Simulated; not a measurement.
# The In2S2 bilayer (AB) under a gate, part 3 of 3

Wanted: Fermi level and gate voltage of the In2S2 bilayer (AB) as it is charged.

Plane-wave DFT, LDA, built-in PAW.

So far. Step 7 (Gated layer, added electrons -2×10¹³ per cm², start …): Against the uncharged case this takes -2.58 V.

## (8) Gated layer, added electrons 6×10¹³ per cm²

Contents of input.yaml:

```yaml
crystal:
  lattice:
    - [3.812355489, 0.0, 0.0]
    - [-1.9061777445, 3.3015967017, 0.0]
    - [0.0, 0.0, 55.9870125045]
  atoms:
    - { symbol: S, position: [0.3333333333, 0.6666666667, 0.3840176326] }
    - { symbol: In, position: [0.0, 0.0, 0.4050486128] }
    - { symbol: In, position: [0.0, 0.0, 0.4540474471] }
    - { symbol: S, position: [0.3333333333, 0.6666666667, 0.4751040205] }
    - { symbol: S, position: [0.6666666667, 0.3333333333, 0.5248947404] }
    - { symbol: In, position: [0.3333333333, 0.6666666667, 0.5459515624] }
    - { symbol: In, position: [0.3333333333, 0.6666666667, 0.5949525977] }
    - { symbol: S, position: [0.6666666667, 0.3333333333, 0.6159823674] }
  periodic: [true, true, false]
  symmetry: { detect: true }
total_charge: -0.075521
kpoints:
  mp_grid: { grid: [30, 30, 1] }
  band_path:
    path: [[0, 0, 0], [0.5, 0, 0], [0.33333333, 0.33333333, 0], [0, 0, 0]]
    npoints: 16
hamiltonian:
  xc: lda
scf:
  occupations: { method: fermi_dirac, width: 0.05 }
  convergence: { dr2_threshold: 1.0e-10 }
output:
  forces: true
  eigenvalues: true
  dos: { projected: true, e_range: [-3, 3], de: 0.01 }
  write_potential: true
  write_density: true
  volumetric_format: npy
  elf: true
external_charges:
  - { charge: 0, barrier: 10, axis: 3, height: 38.987, sigma: 0.25 }
  - { charge: 0.075521, axis: 3, height: 40.487, sigma: 0.5 }
```

The run is started by

```sh
$ dft run input.yaml --threads 4 --pin off --max-ram 12288MiB --backend cpu --events-out ev --progress --plain --runs-dir out
```

Numbers of over 12 decimals in the logs are rounded to 6 here.

Log:

```text
[...]
Crystal: 8 atoms, lattice volume = 704.701 Å³
Basis set: ecut = 420 eV, 13795 PW (Γ)
Bands: 47, of which v1, the nominal top of the filled ones, is band 38 counted from 1 (37 counted from 0)
Symmetry: 6 space group operations
[...]
k-points: 91 of 900 (time reversal used)
[...]
--- Band table (eV; the first three rows and the last of 91) ---
  k-point 0: bands = [... 34 lower, -4.4109, -4.3350, -4.3350, -3.5962, -2.2301, -1.5479, -0.7463, -0.4663, ... 5 higher]
  k-point 1: bands = [... 34 lower, -4.4238, -4.3477, -4.3125, -3.5768, -2.1577, -1.5012, -0.6849, -0.4015, ... 5 higher]
  k-point 2: bands = [... 34 lower, -4.4621, -4.3849, -4.2529, -3.5392, -1.9713, -1.3756, -0.5160, -0.2242, ... 5 higher]
  k-point 90: bands = [... 34 lower, -5.4584, -5.2802, -4.8267, -4.7101, -1.4238, -1.0554, -0.3772, -0.0849, ... 5 higher]
[key lines of the parts left out:]
SCF converged after 14 iterations
Free energy (F): -25310.968068 eV
Fermi energy:    -1.798630 eV
```

Run time: 3 min. Hardware: 4 threads of Arm Neoverse V2, shared host; peak memory 2.4 GiB; 12 min of CPU time.

The electron's electrostatic potential energy less the Fermi level oscillates, so the rows of the table below give means over windows of 2 Å about each position, cut where the curve ends. Its maxima inside the range that stand out by 2 % of the span (Å: eV): 24.0: -3.30, 27.9: -0.134, 31.9: -3.59, 36.7: 2.68. Its minima: 22.2: -7.13, 25.8: -7.16, 30.2: -7.36, 33.7: -7.55, 37.6: 2.23.

Running mean over a fixed 2.5 Å (it still follows the layers) of the planar mean; beyond a gate it holds the 10 eV model barrier. The electron's electrostatic potential energy less the Fermi level by z; means over each step:

| z (Å) | electron's electrostatic potential energy less the Fermi level (eV) |
| --- | --- |
| 4 | 4.68 |
| 6 | 4.68 |
| 8 | 4.68 |
| 10 | 4.68 |
| 12 | 4.68 |
| 14 | 4.68 |
| 16 | 4.68 |
| 18 | 4.66 |
| 20 | 2.21 |
| 22 | -5.63 |
| 24 | -3.90 |
| 26 | -5.82 |
| 28 | -1.09 |
| 30 | -6.02 |
| 32 | -4.20 |
| 34 | -6.07 |
| 36 | 1.03 |
| 38 | 3.28 |
| 40 | 8.08 |
| 42 | 8.96 |
| 44 | 8.92 |
| 46 | 8.92 |
| 48 | 8.92 |
| 50 | 8.92 |
| 52 | 8.92 |

Against the uncharged case this takes +6.53 V.

## (9) Gated layer, added electrons -6×10¹³ per cm²

input.yaml: that of step 8 with these lines changed.

```diff
@@ -16,3 +16,3 @@
   symmetry: { detect: true }
-total_charge: -0.075521
+total_charge: 0.075521
 kpoints:
@@ -37,2 +37,2 @@
   - { charge: 0, barrier: 10, axis: 3, height: 38.987, sigma: 0.25 }
-  - { charge: 0.075521, axis: 3, height: 40.487, sigma: 0.5 }
+  - { charge: -0.075521, axis: 3, height: 40.487, sigma: 0.5 }
```

Log:

```text
[...]
Crystal: 8 atoms, lattice volume = 704.701 Å³
Basis set: ecut = 420 eV, 13795 PW (Γ)
Bands: 46, of which v1, the nominal top of the filled ones, is band 38 counted from 1 (37 counted from 0)
Symmetry: 6 space group operations
[...]
k-points: 91 of 900 (time reversal used)
[...]
--- Band table (eV; the first three rows and the last of 91) ---
  k-point 0: bands = [... 34 lower, -9.8560, -9.6920, -9.6920, -8.9803, -7.6643, -6.9589, -6.2601, -5.8962, ... 4 higher]
  k-point 1: bands = [... 34 lower, -9.7866, -9.7526, -9.7057, -8.9677, -7.5948, -6.9129, -6.1969, -5.8313, ... 4 higher]
  k-point 2: bands = [... 34 lower, -9.9579, -9.7456, -9.6948, -8.9444, -7.4144, -6.7893, -6.0233, -5.6539, ... 4 higher]
  k-point 90: bands = [... 34 lower, -11.0418, -10.5358, -10.5128, -10.0640, -6.8485, -6.5912, -5.8276, -5.5632, ... 4 higher]
[key lines of the parts left out:]
SCF converged after 15 iterations
Free energy (F): -25310.153661 eV
Fermi energy:    -8.896584 eV
```

Wall time 3 min (4 threads); peak memory 2.4 GiB; 12 min of CPU time.

Against the uncharged case this takes -6.43 V.

## (10) The series together

This step: plane-wave DFT, LDA, built-in PAW; charging by gates.

The potential behind each gate is read from every run and counted from the uncharged case.

Voltage on the gate against the layer's Fermi level, from the uncharged case. The gate voltage by added electrons:

| added electrons (10¹³ per cm²) | gate voltage (V) |
| --- | --- |
| -6.00 | -6.43 |
| -2.00 | -2.58 |
| -0.50 | -1.08 |
| 0.00 | 0 |
| 0.50 | 1.11 |
| 2.00 | 2.70 |
| 6.00 | 6.53 |

Charge step over voltage step between neighbouring densities. Table of total capacitance by added electrons:

| added electrons (10¹³ per cm²) | total capacitance (µF/cm²) |
| --- | --- |
| -4.00 | 1.67 |
| -1.25 | 1.60 |
| -0.25 | 0.745 |
| 0.25 | 0.725 |
| 1.25 | 1.51 |
| 4.00 | 1.67 |

Work function of the face away from the gate. Work function of the far face against added electrons:

| added electrons (1e13 /cm²) | work function of the far face (eV) |
| --- | --- |
| -6.00 | 5.92 |
| -2.00 | 6.00 |
| -0.50 | 6.01 |
| 0.00 | 5.44 |
| 0.50 | 4.85 |
| 2.00 | 4.76 |
| 6.00 | 4.68 |

By hand: 10¹³ electrons per cm² are 0.001 e/Å², which by Gauss's law end a field of 0.181 V/Å. At 6×10¹³ holes per cm² the field towards a gate is 1.086 V/Å, which over the 6 Å from the outer atoms would drop 6.51 V; the run needs 6.43 V.

## (11) A changed input

This step: plane-wave DFT, LDA, built-in PAW.

An input spoilt on purpose, to show how the run answers: it repeats the earlier run at 0.5 × 10¹³ added electrons per cm² with scf.occupations from method: fermi_dirac, width: 0.05 to method: fixed, and scf.max_iter set to 100.

input.yaml, the sections that differ from step 9:

```yaml
total_charge: -0.006293
kpoints:
  mp_grid: { grid: [30, 30, 1] }
scf:
  occupations: { method: fixed }
  convergence: { dr2_threshold: 1.0e-10 }
  max_iter: 100
output:
  forces: true
  eigenvalues: true
  write_potential: true
  write_density: true
  volumetric_format: npy
external_charges:
  - { charge: 0, barrier: 10, axis: 3, height: 38.987, sigma: 0.25 }
  - { charge: 0.006293, axis: 3, height: 40.487, sigma: 0.5 }
# crystal, hamiltonian: as in step 9
```

Log:

```text
Error: inconsistent input (total_charge, scf.occupations.method): -0.006293 gives a fractional electron count (76.006) which fixed/explicit occupations and the σ = 0 step fill (a smearing width below the step floor) cannot realise — use a smearing method with a finite width, such as fermi_dirac, or give a charge that leaves a whole count
```

Run time: 0.1 s. Hardware: 4 threads; peak memory 0.084 GiB.

The input was rejected at the start.

The program's message: “Error: inconsistent input (total_charge, scf.occupations.method): -0.006293 gives a fractional electron count (76.006) which fixed/explicit occupations and the σ = 0 step fill (a smearing width below …”

The fault put into the input: fixed occupations, which need whole filled bands.

## (12) A changed input

Another changed input: it repeats the earlier run at 0.5 × 10¹³ added electrons per cm² with kpoints.mp_grid.grid from [30, 30, 1] to [45, 45, 1], scf.occupations.method from fermi_dirac to gaussian, scf.occupations.width from 0.05 to 0.001 and basis.ecutwfc to 550 eV.

input.yaml: that of step 11 with these lines changed.

```diff
@@ -18,3 +18,3 @@
 kpoints:
-  mp_grid: { grid: [30, 30, 1] }
+  mp_grid: { grid: [45, 45, 1] }
 hamiltonian:
@@ -22,5 +22,4 @@
 scf:
-  occupations: { method: fixed }
+  occupations: { method: gaussian, width: 0.001 }
   convergence: { dr2_threshold: 1.0e-10 }
-  max_iter: 100
 output:
@@ -34 +33,3 @@
   - { charge: 0.006293, axis: 3, height: 40.487, sigma: 0.5 }
+basis:
+  ecutwfc: "550 eV"
```

Log:

```text
[...]
Crystal: 8 atoms, lattice volume = 704.701 Å³
Basis set: ecut = 550 eV, 20777 PW (Γ)
Bands: 47, of which v1, the nominal top of the filled ones, is band 38 counted from 1 (37 counted from 0)
Symmetry: 6 space group operations
[...]
k-points: 192 of 2025 (time reversal used)
[...]
SCF iter   1: F=—  HF=-25312.445079 eV  |F-HF|=—  |Δ(HF+E_count)|=         —  Δρ=1.98e-2  dr2=5.30e0  ethr=3.10e-3  ⟨swp⟩=15.2  Hψ=65579  notcnv=0  defer=1
[...]
SCF iter  16: F=-25310.856406 eV  HF=-25310.856406 eV  |F-HF|=3.38e-10  |Δ(HF+E_count)|=  2.55e-10  Δρ=3.97e-8  dr2=1.74e-11  ethr=1.00e-12  ⟨swp⟩=27.4  Hψ=89961  notcnv=0
SCF 1 converged in 16 iterations: F = -25310.856406 eV  dr2 = 1.74e-11
[...]
SCF converged after 16 iterations
Free energy (F): -25310.856406 eV
[...]
Internal energy: -25310.856406 eV  (E = F + TS)
E sigma→0 (E₀):  -25310.856406 eV
Entropy (-TS):   -0.000001 eV (-0.000 meV/atom)
Fermi energy:    -4.601231 eV
[...]
--- Forces (eV/Å), atoms and charges each counted from 1 ---
  atom   1  S      0.00000000     0.00000000     0.00188562
  atom   2  In    -0.00000000    -0.00000000    -0.00578163
  atom   3  In    -0.00000000    -0.00000000    -0.00237116
  atom   4  S      0.00000000     0.00000000     0.00631277
  atom   5  S      0.00000000     0.00000000     0.00958378
  atom   6  In    -0.00000000    -0.00000000    -0.01367835
  atom   7  In    -0.00000000    -0.00000000    -0.01187811
  atom   8  S      0.00000000     0.00000000     0.01592971
  external charge   1     0.00000000     0.00000000     0.00026591
  external charge   2     0.00000000     0.00000000    -0.00028465
  max |Σ_I F_I| component, the external charges' with the atoms': 1.61e-5 eV/Å
--- Band table (eV; the first three rows and the last of 192) ---
  k-point 0: bands = [... 34 lower, -6.9126, -6.9126, -6.8295, -6.0433, -4.6361, -4.0165, -3.1055, -3.0471, ... 5 higher]
  k-point 1: bands = [... 34 lower, -6.9773, -6.9176, -6.7801, -6.0365, -4.6021, -3.9968, -3.0774, -3.0176, ... 5 higher]
  k-point 2: bands = [... 34 lower, -7.0052, -6.9324, -6.7210, -6.0200, -4.5072, -3.9407, -2.9964, -2.9327, ... 5 higher]
  k-point 191: bands = [... 34 lower, -7.8558, -7.8023, -7.3091, -7.2074, -3.7530, -3.6496, -2.7023, -2.6608, ... 5 higher]
```

Elapsed: 9.2 min, on 4 threads; peak memory 5.6 GiB.

Numbers from this step:

```yaml
potential_beyond_the_upper_barrier_and_gate_less_the_barrier_from_the_fermi_level: 4.347 eV
```

| quantity | this run | earlier run | difference |
| --- | --- | --- | --- |
| potential beyond the upper barrier and gate, less the barrier, from the Fermi level (eV) | 4.347 | 4.345 | 0.0019 |

Nothing in the table moves by 0.01 in its unit. The run took 16 SCF cycles against 17.

## (13) Summary of results

```yaml
gap_with_uncharged_gates: 1.35 eV
gate_voltage_at_6x1e13_holes_per_cm2: -6.43 V
gate_voltage_at_6x1e13_electrons_per_cm2: +6.53 V
total_capacitance_near_4x1e13_holes_per_cm2: 1.67 µF/cm²
```

**Reading.** Putting 6×10¹³ holes per cm² on the layer takes -6.43 V on the gate; how far the Fermi level moves against the bands is taken for single layers without spin and with an even electron count alone. Between the first holes and the first electrons the voltage runs over 2.18 V: the drop across the plates for that charge, plus the way of the Fermi level through the region of the 1.35 eV gap. The zero of the voltage lies where the smearing puts the uncharged Fermi level. Plates 6 Å apart would give 1.48 µF/cm² in vacuum; the computed total runs from 0.72 to 1.67 µF/cm². A value over that of the plates means that the screening charge has its centre outside the outer atoms; a low density of states works the other way. Few carriers sample few k-points, so the slopes at the lowest densities depend on the mesh and on the temperature. The gates are charged sheets behind model barriers, not atoms. Spin-orbit coupling is left out, which matters for the bands of elements this heavy.

[Logs are printed without paths, hosts, clocks, repeated set-up lines and the standing remarks that a program may print on its own settings, such as how far it seeks lower states.]

[Hosts, paths, dates, database ids (printed as entryN), source tags and the programs' standing remarks are cut or masked in the printed files.]

[Maps of the electrostatic potential energy from the program leave out the sawtooth potential of an applied field or a dipole correction, so their vacuum need not be flat; planar profiles and work functions include it.]
